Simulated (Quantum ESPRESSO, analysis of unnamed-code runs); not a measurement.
Records of electronic-structure calculations.

## C (Fd-3m):NV, the line between charges 0/−1 (Quantum ESPRESSO)

The cell holds 215 atoms: 214 C and 1 N. Its edges and angles: a = 10.713 Å, b = 10.713 Å, c = 10.713 Å, α = 90.0°, β = 90.0°, γ = 90.0°. It derives from C. Nearest the centre at fractional (0.417, 0.417, 0.417): C106 at 1.64 Å, C108 at 1.65 Å, C107 at 1.65 Å, N105 at 1.69 Å, C39 at 2.50 Å, C40 at 2.50 Å, C102 at 2.50 Å, C86 at 2.50 Å. The cell carries charge −1.

| Property | Result |
| --- | --- |
| method | Quantum ESPRESSO plane-wave DFT, PBE, GBRV 1.5 PBE potentials; relaxation of all atoms of a defect supercell at fixed charge in a uniform background (and 2 further levels or steps) |
| program | Quantum ESPRESSO 7.5 and analysis of the unnamed code runs 0.2.0 |
| settings of one run | cutoff 612.256 eV, 440 bands, potential files N: n_pbe_v1.2.uspp.F.UPF, C: c_pbe_v1.2.uspp.F.UPF, valence N: 5.0, C: 4.0 e, potential kinds N: us, C: us |
| cost | 12 runs, 90 min in all on 8 MPI ranks of Arm Neoverse V1, shared host (the runs of this entry) |
| notes | The cell carries charge −1 in a uniform background. These are differences at fixed charge from uncorrected cell energies; ions beyond the cell can’t answer, so in an ionic host they are too small. A state holds opposite spins on neighbouring atoms (absolute moment well over the net one), so it is no pure spin state, and other spins weren’t tried. No level is placed here, since that needs the host’s edges and a correction. Limits: one start from small random displacements, which can miss a deeper distorted minimum; one cell of 215 atoms at the zone centre, images 10.7 Å apart; that one point can miss the host’s band edges, so a level near an edge may be bound by the sampling alone; PBE makes the gap too small and tends to spread out bound carriers. |
| ΔQ | 0.32 amu½ Å |
| relaxation energy of charge 0 | 0.08 eV |
| relaxation energy of charge minus 1 | 0.08 eV |
| Huang–Rhys factor of charge minus 1 | 1.0 |

The change of charge moves the atoms by ΔQ = 0.32 amu½ Å, and the cell's lattice takes up 0.08 eV (charge 0) and 0.08 eV (charge −1). From the minimum of charge −1 to that of charge 0 the largest moves are about 0.04 Å, by 2 C atoms, 1.6 Å from the defect's centre.

[Hosts, paths, dates, database ids (printed as entryN), source tags and the programs' standing remarks are cut or masked in the printed files.]
